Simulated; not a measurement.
**A HfS2/SnS2 heterostructure: alignment and tunnelling**

Is the second crystal in HfS2/SnS2 a barrier for electrons, for holes, or both? The lead is HfS2 1T layers and the layer set into it SnS2 1T layers, on a common net of side 3.655 Å (+0.7 % and -0.7 % against typed lattice constants near PBE's). Layer spacings come from each crystal relaxed along the normal on that net, and the joins take the mean spacing. The first steps treat the bulk crystals alone.

Program: an electronic-structure code. Level of theory: PBE+D3(BJ) DFT, plane waves, PAW files, in the first sound run; inputs show where later runs differ. Results are calculated unless marked as measured.

Report form: the programs' logs are mostly left out.

### 1. Set-up

The structure is trigonal, space group P-3m1 (No. 164). Conventional cell: a = 3.655 Å, b = 3.655 Å, c = 5.850 Å, α = 90.00°, β = 90.00°, γ = 120.00°. S has 3 Hf at 2.56 Å nearest. Hf has 6 S at 2.56 Å nearest. Farther neighbours and most contacts between anions are not listed.

### 2. Relaxing along the normal, strain 0.0069, crystal HfS2 1T layers

The crystal is held to the common net and relaxed along the normal.

File input.yaml:

```yaml
crystal:
  lattice:
    - [3.655, 0.0, 0.0]
    - [-1.8275, 3.1653228508, 0.0]
    - [0.0, 0.0, 5.85]
  atoms:
    - { symbol: S, position: [0.3333333333, 0.6666666667, 0.0] }
    - { symbol: Hf, position: [0.0, 0.0, 0.2478632479] }
    - { symbol: S, position: [0.6666666667, 0.3333333333, 0.4957264957] }
kpoints:
  mp_grid: { grid: [8, 8, 4] }
scf:
  occupations: { method: fixed }
  max_iter: 120
hamiltonian:
  xc: pbe
  dispersion: d3bj
output: {}
relax:
  f_tol: 0.01
  max_steps: 40
  cell: { fix: [a, b, angles] }
```

On the command line:

```console
$ dft run input.yaml --threads 4 --pin off --max-ram 8192MiB --backend cpu --events-out ev --progress --plain --runs-dir out
```

The job ended after 2.9 s (4 threads of Arm Neoverse V2, shared host; peak memory 0.39 GiB).

Step by step:

| step | energy less that of the first step (eV) | largest force component (eV/Å) | pressure (GPa) | volume (Å³) |
| --- | --- | --- | --- | --- |
| 1 | 0.0000 | 0.1533 | -2.41 | 67.68 |
| 2 | -0.0023 | 0.1756 | -0.70 | 66.70 |
| 3 | -0.0051 | 0.0002 | -1.40 | 66.29 |
| 4* | -0.0049 | 0.0003 | -1.40 | 66.29 |

Relaxation steps marked * repeat the geometry before them on a plane-wave basis chosen anew for their cell, so energy and pressure can jump there.

The run keeps the 12 symmetry operations that it works with, so distortions that break them were not tested.

| conventional cell, symmetrised | before | after | change |
| --- | --- | --- | --- |
| a (Å) | 3.655 | 3.655 | -0.0 % |
| b (Å) | 3.655 | 3.655 | -0.0 % |
| c (Å) | 5.850 | 5.730 | -2.0 % |
| volume (Å³/atom) | 22.56 | 22.10 | -2.0 % |

The atoms that moved most (Å, as changes of fractional coordinates times the final cell):

| atom | dx | dy | dz | length |
| --- | --- | --- | --- | --- |
| S3 | 0.000 | 0.000 | 0.013 | 0.013 |
| S1 | 0.000 | 0.000 | -0.013 | 0.013 |

The relaxed structure:

```xyz
3
Lattice="3.6550 0.0000 0.0000 -1.8275 3.1653 0.0000 0.0000 0.0000 5.7302" Properties=species:S:1:pos:R:3 pbc="T T T"
S     0.0000    2.1102   -0.0132
Hf    0.0000    0.0000    1.4203
S     1.8275    1.0551    2.8538
```

This step gave:

```yaml
free_energy: -17531.1504 eV
fermi_energy: 9.425 eV
pressure: -1.402 GPa
```

The relaxation ends with a largest force component of 2.6e-4 eV/Å.

### 3. Band edges, strain 0.0069, crystal HfS2 1T layers

This step: PBE DFT, plane waves, PAW files.

The band edges of this cell are searched, off the mesh as well.

File input.yaml:

```yaml
crystal:
  lattice:
    - [3.655, 0.0, 0.0]
    - [-1.8275, 3.1653228508, 0.0]
    - [0.0, 0.0, 5.7302025674]
  atoms:
    - { symbol: S, position: [0.3333333333, 0.6666666667, -0.0023032989] }
    - { symbol: Hf, position: [0.0, 0.0, 0.2478632479] }
    - { symbol: S, position: [0.6666666667, 0.3333333333, 0.4980297947] }
kpoints:
  mp_grid: { grid: [8, 8, 4] }
  band_path: { path: [VBM, CBM], npoints: 24 }
scf:
  occupations: { method: fixed }
  max_iter: 120
hamiltonian:
  xc: pbe
output:
  eigenvalues: true
checkpoint:
  write: HfS2.run
  compress: false
  write_wavefunctions: false
```

The job ended after 2.3 s (4 threads; peak memory 0.36 GiB; 7.9 s of CPU time).

Numbers from this step:

| Item | Value |
| --- | --- |
| free energy | -17530.1500 eV |
| gap on the k-mesh | 0.9186 eV |
| gap on path | 0.9186 eV, by band count; negative where bands overlap |
| edge places on path | 0, 1.134 1/A along the path |

Electronic bands along the path, in eV, zero at the Fermi level (highest filled level under fixed occupations); v1 is the highest filled band, c1 the lowest empty one:

| point | v4 | v3 | v2 | v1 | c1 | c2 | c3 | c4 |
| --- | --- | --- | --- | --- | --- | --- | --- | --- |
| VBM | -3.04 | -0.30 | -0.30 | 0.00 | 1.75 | 1.75 | 2.43 | 5.11 |
| halfway | -2.69 | -2.56 | -1.41 | -1.05 | 1.37 | 2.99 | 3.25 | 5.17 |
| CBM | -2.87 | -2.48 | -1.28 | -0.97 | 0.92 | 3.73 | 3.79 | 5.49 |

The searched edges give 0.919 eV, as on the mesh.

### 4. Relaxing along the normal, strain -0.0068, crystal SnS2 1T layers

This step: PBE+D3(BJ) DFT, plane waves, PAW files.

System of this step: SnS2. Symmetry: P-3m1, No. 164, trigonal system. The conventional cell has a = 3.655 Å, b = 3.655 Å, c = 5.900 Å, α = 90.00°, β = 90.00°, γ = 120.00°. S has 3 Sn at 2.58 Å nearest. Nearest to Sn lie 6 S at 2.58 Å. Farther neighbours and most contacts between anions are not listed.

File input.yaml:

```yaml
crystal:
  lattice:
    - [3.655, 0.0, 0.0]
    - [-1.8275, 3.1653228508, 0.0]
    - [0.0, 0.0, 5.9]
  atoms:
    - { symbol: S, position: [0.3333333333, 0.6666666667, 0.0] }
    - { symbol: Sn, position: [0.0, 0.0, 0.2508474576] }
    - { symbol: S, position: [0.6666666667, 0.3333333333, 0.5016949153] }
kpoints:
  mp_grid: { grid: [8, 8, 4] }
scf:
  occupations: { method: fixed }
  max_iter: 120
hamiltonian:
  xc: pbe
  dispersion: d3bj
output: {}
relax:
  f_tol: 0.01
  max_steps: 40
  cell: { fix: [a, b, angles] }
```

Wall time 2.5 s (4 threads); peak memory 0.38 GiB; 8.5 s of CPU time.

Step by step:

| step | energy less that of the first step (eV) | largest force component (eV/Å) | pressure (GPa) | volume (Å³) |
| --- | --- | --- | --- | --- |
| 1 | 0.0000 | 0.0587 | 0.40 | 68.26 |
| 2 | -0.0007 | 0.0845 | 0.01 | 67.62 |
| 3 | -0.0014 | 0.0129 | 0.29 | 67.58 |
| 4 | -0.0015 | 0.0002 | 0.38 | 67.45 |
| 5* | -0.0012 | 0.0004 | 0.38 | 67.45 |

Relaxation steps marked * repeat the geometry before them on a plane-wave basis chosen anew for their cell, so energy and pressure can jump there.

Forces are held to the 12 operations that the run works with; a distortion that breaks them can't arise in this run.

| conventional cell, symmetrised | before | after | change |
| --- | --- | --- | --- |
| a (Å) | 3.655 | 3.655 | -0.0 % |
| b (Å) | 3.655 | 3.655 | -0.0 % |
| c (Å) | 5.900 | 5.830 | -1.2 % |
| volume (Å³/atom) | 22.75 | 22.48 | -1.2 % |

The atoms that moved most (Å, as changes of fractional coordinates times the final cell):

| atom | dx | dy | dz | length |
| --- | --- | --- | --- | --- |
| S3 | 0.000 | 0.000 | 0.021 | 0.021 |
| S1 | 0.000 | 0.000 | -0.021 | 0.021 |

The relaxed structure:

```cif
data_structure
_symmetry_space_group_name_H-M 'P 1'
_symmetry_Int_Tables_number 1
_cell_length_a 3.6550
_cell_length_b 3.6550
_cell_length_c 5.8299
_cell_angle_alpha 90.000
_cell_angle_beta 90.000
_cell_angle_gamma 120.000
_cell_volume 67.45
loop_
_atom_site_label
_atom_site_type_symbol
_atom_site_fract_x
_atom_site_fract_y
_atom_site_fract_z
_atom_site_occupancy
S1 S 0.33333 0.66667 0.99640 1
Sn2 Sn 0.00000 0.00000 0.25085 1
S3 S 0.66667 0.33333 0.50529 1
```

This step gave:

```yaml
free_energy: -7830.3983 eV
fermi_energy: 6.682 eV
pressure: 0.3812 GPa
```

The relaxation ends with a largest force component of 3.6e-4 eV/Å.

### 5. The bulk crystal and its band edges, strain -0.0068, crystal SnS2 1T layers

This step: PBE DFT, plane waves, PAW files.

The band edges of the next crystal.

File input.yaml:

```yaml
crystal:
  lattice:
    - [3.655, 0.0, 0.0]
    - [-1.8275, 3.1653228508, 0.0]
    - [0.0, 0.0, 5.8298565147]
  atoms:
    - { symbol: S, position: [0.3333333333, 0.6666666667, -0.0035963009] }
    - { symbol: Sn, position: [0.0, 0.0, 0.2508474576] }
    - { symbol: S, position: [0.6666666667, 0.3333333333, 0.5052912162] }
kpoints:
  mp_grid: { grid: [8, 8, 4] }
  band_path: { path: [VBM, CBM], npoints: 24 }
scf:
  occupations: { method: fixed }
  max_iter: 120
hamiltonian:
  xc: pbe
output:
  eigenvalues: true
checkpoint:
  write: SnS2.run
  compress: false
  write_wavefunctions: false
```

Run time: 3.1 s. Hardware: 4 threads; peak memory 0.34 GiB; 9.5 s of CPU time.

Numbers from this step:

```
free energy         : -7829.4099 eV
gap on the k-mesh   : 1.374 eV
gap on path         : 1.264 eV, by band count; negative where bands overlap
edge places on path : 0, 0.8051 1/A along the path
```

Electronic bands along the path, in eV, zero at the Fermi level (highest filled level under fixed occupations); v1 is the highest filled band, c1 the lowest empty one:

| point | v4 | v3 | v2 | v1 | c1 | c2 | c3 | c4 |
| --- | --- | --- | --- | --- | --- | --- | --- | --- |
| VBM | -1.34 | -0.52 | -0.43 | 0.02 | 2.45 | 4.18 | 5.06 | 5.60 |
| halfway | -2.45 | -1.86 | -0.66 | -0.30 | 2.10 | 4.84 | 6.24 | 6.78 |
| CBM | -2.40 | -2.12 | -0.84 | -0.62 | 1.28 | 4.63 | 6.10 | 6.42 |

The searched edges give 1.26 eV, under the 1.37 eV of the mesh, which misses an edge.

### 6. Transmission through the layer, stack HfS2 12 / SnS2 3, barrier thickness 5.83 Å

This step: PBE DFT, plane waves, PAW files; ballistic transmission by layer matching, the first crystal as both leads.

System of this step: HfS2 (12) / SnS2 (3). The cell holds 15 atoms: 10 S, 4 Hf and 1 Sn. Its edges and angles: a = 3.655 Å, b = 3.655 Å, c = 28.751 Å, α = 90.0°, β = 90.0°, γ = 120.0°. Regions: 0: HfS2, 12 atoms (8 S and 4 Hf); 1: SnS2, 3 atoms (2 S and 1 Sn). The structure's axis is c.

The layer is set into the first crystal, whose middle serves as both leads. T(E) is solved over a window about the lead's gap, at the wavevectors (0, 0) and (0, 0.5).

File input.yaml:

```yaml
crystal:
  lattice:
    - [3.655, 0.0, 0.0]
    - [-1.8275, 3.1653228508, 0.0]
    - [0.0, 0.0, 28.7506667843]
  atoms:
    - { symbol: S, position: [0.3333333333, 0.6666666667, 0.0] }
    - { symbol: Hf, position: [0.0, 0.0, 0.0498598867] }
    - { symbol: S, position: [0.6666666667, 0.3333333333, 0.0997197734] }
    - { symbol: S, position: [0.3333333333, 0.6666666667, 0.1993067712] }
    - { symbol: Hf, position: [0.0, 0.0, 0.2491666579] }
    - { symbol: S, position: [0.6666666667, 0.3333333333, 0.2990265447] }
    - { symbol: S, position: [0.3333333333, 0.6666666667, 0.3986135425] }
    - { symbol: Hf, position: [0.0, 0.0, 0.4484734292] }
    - { symbol: S, position: [0.6666666667, 0.3333333333, 0.4983333159] }
    - { symbol: S, position: [0.3333333333, 0.6666666667, 0.5979203137] }
    - { symbol: Hf, position: [0.0, 0.0, 0.6477802004] }
    - { symbol: S, position: [0.6666666667, 0.3333333333, 0.6976400871] }
    - { symbol: S, position: [0.3333333333, 0.6666666667, 0.7972257409] }
    - { symbol: Sn, position: [0.0, 0.0, 0.8488200436] }
    - { symbol: S, position: [0.6666666667, 0.3333333333, 0.9004143462] }
kpoints:
  mp_grid: { grid: [8, 8, 1] }
scf:
  occupations: { method: fermi_dirac, width: 0.02585 }
  max_iter: 120
hamiltonian:
  xc: pbe
output:
  eigenvalues: true
  transmission:
    leads: [[4, 7]]
    kpoints: [[0.0, 0.0], [0.0, 0.5]]
    e_range: [-1.96, 2.44]
    de: 0.06
  write_potential: true
  write_density: true
  volumetric_format: npy
```

Wall time 11 s (4 threads); peak memory 1.1 GiB.

This step gave:

```yaml
free_energy: -77950.0114 eV
fermi_energy: 9.320 eV
potential_step_in_the_lower_lead: 1.8 meV
slowest_decay_in_the_lead_at_its_filling_level: 0.1438 Å⁻¹
```

One spin. Table of transmission, mean over the listed wavevectors by energy, zero at the Fermi level:

energy (eV), transmission, mean over the listed wavevectors and a bar:
```
    -1.96      0.866 ##########################
    -1.78      0.944 #############################
    -1.66      0.905 ############################
    -1.48      0.942 #############################
    -1.36      0.983 ##############################
    -1.18      0.480 ###############
    -1.06      0.476 ###############
    -0.88      0.464 ##############
    -0.76      0.478 ###############
    -0.58      0.396 ############
    -0.46      0.290 #########
    -0.28      0.000 
    -0.16      0.000 
     0.02      0.000 
     0.14      0.000 
     0.32      0.000 
     0.44      0.000 
     0.62      0.437 #############
     0.74      0.000 
     0.92      0.000 
     1.04      0.000 
     1.22      0.000 
     1.34      0.000 
     1.52      0.000 
     1.64      0.000 
     1.82      0.000 
     1.94      0.000 
     2.12      0.173 #####
     2.24      0.487 ###############
     2.42      0.000
```

Lower lead, k parallel (0, 0); values up to 1.5 1/Å, a degenerate pair printed once or twice; energies at which all values exceed this have no row. The Im kz of the slowest decaying states by energy, zero at the Fermi level:

| energy (eV) | decay 1 (Å⁻¹) | decay 2 (Å⁻¹) | decay 3 (Å⁻¹) | decay 4 (Å⁻¹) |
| --- | --- | --- | --- | --- |
| -1.96 | 0.568 | 1.09 | 1.23 | - |
| -1.78 | 0.546 | 1.07 | 1.22 | - |
| -1.60 | 0.516 | 1.05 | 1.20 | - |
| -1.42 | 0.475 | 1.03 | 1.19 | - |
| -1.24 | 0.419 | 1.01 | 1.17 | - |
| -1.06 | 0.333 | 0.985 | 1.16 | - |
| -0.88 | 0.139 | 0.962 | 1.14 | - |
| -0.76 | 0.946 | 1.13 | - | - |
| -0.58 | 0.228 | 0.921 | 1.11 | - |
| -0.40 | 0.351 | 0.895 | 1.09 | - |
| -0.22 | 0.093 | 0.416 | 0.867 | 1.07 |
| -0.04 | 0.134 | 0.458 | 0.837 | 1.05 |
| 0.02 | 0.144 | 0.469 | 0.826 | 1.05 |
| 0.14 | 0.161 | 0.487 | 0.804 | 1.03 |
| 0.32 | 0.181 | 0.508 | 0.767 | 1.01 |
| 0.50 | 0.197 | 0.523 | 0.726 | 0.994 |
| 0.68 | 0.208 | 0.533 | 0.677 | 0.972 |
| 0.86 | 0.216 | 0.539 | 0.615 | 0.949 |
| 1.04 | 0.221 | 0.530 | 0.540 | 0.924 |
| 1.22 | 0.222 | 0.375 | 0.535 | 0.898 |
| 1.34 | 0.221 | 0.526 | 0.880 | - |
| 1.52 | 0.214 | 0.469 | 0.850 | - |
| 1.70 | 0.199 | 0.527 | 0.817 | - |
| 1.88 | 0.165 | 0.556 | 0.777 | - |
| 2.06 | 0.0166 | 0.573 | 0.727 | - |
| 2.24 | 0.483 | 0.583 | 0.787 | - |
| 2.42 | 0.373 | 0.589 | 0.831 | - |

Lower lead, k parallel (0, 0.5); values up to 1.5 1/Å, a degenerate pair printed once or twice; energies at which all values exceed this have no row. The Im kz of the slowest decaying states by energy, zero at the Fermi level:

| energy (eV) | decay 1 (Å⁻¹) | decay 2 (Å⁻¹) | decay 3 (Å⁻¹) | decay 4 (Å⁻¹) |
| --- | --- | --- | --- | --- |
| -1.780 | 0.562 | 0.705 | - | - |
| -1.600 | 0.143 | 0.572 | 0.696 | - |
| -1.420 | 0.283 | 0.578 | 0.686 | - |
| -1.180 | 0.129 | 0.377 | 0.582 | 0.669 |
| -1.000 | 0.181 | 0.425 | 0.582 | 0.655 |
| -0.820 | 0.217 | 0.461 | 0.581 | 0.639 |
| -0.580 | 0.248 | 0.498 | 0.577 | 0.615 |
| -0.400 | 0.264 | 0.521 | 0.572 | 0.594 |
| -0.220 | 0.273 | 0.539 | 0.566 | 0.570 |
| 0.020 | 0.273 | 0.531 | 0.556 | 0.558 |
| 0.200 | 0.259 | 0.494 | 0.548 | 0.569 |
| 0.380 | 0.219 | 0.442 | 0.539 | 0.577 |
| 0.620 | 0.274 | 0.527 | 0.586 | 1.48 |
| 0.800 | 0.317 | 0.519 | 0.590 | 1.46 |
| 0.980 | 0.377 | 0.511 | 0.593 | 1.43 |
| 1.220 | 0.418 | 0.502 | 0.594 | 1.40 |
| 1.400 | 0.437 | 0.496 | 0.592 | 1.38 |
| 1.580 | 0.450 | 0.492 | 0.590 | 1.35 |
| 1.820 | 0.460 | 0.486 | 0.584 | 1.31 |
| 2.000 | 0.463 | 0.483 | 0.577 | 1.28 |
| 2.180 | 0.465 | 0.479 | 0.569 | 1.25 |
| 2.420 | 0.462 | 0.474 | 0.556 | 1.19 |

At the listed wavevectors the lead's channels close after -0.40 eV and open again at +0.56 eV (grid energies). At +0.76 eV, 0.2 eV over the upper of these grid energies, the mean transmission is 0, and at -0.60 eV it is 0.40. In the worse lead the potential repeats within 1.8 meV, which the program lets pass.

[end of part 1 of 2]

[Logs are printed without paths, hosts, clocks, repeated set-up lines and the standing remarks that a program may print on its own settings, such as how far it seeks lower states.]

[Hosts, paths, dates, database ids (printed as entryN), source tags and the programs' standing remarks are cut or masked in the printed files.]
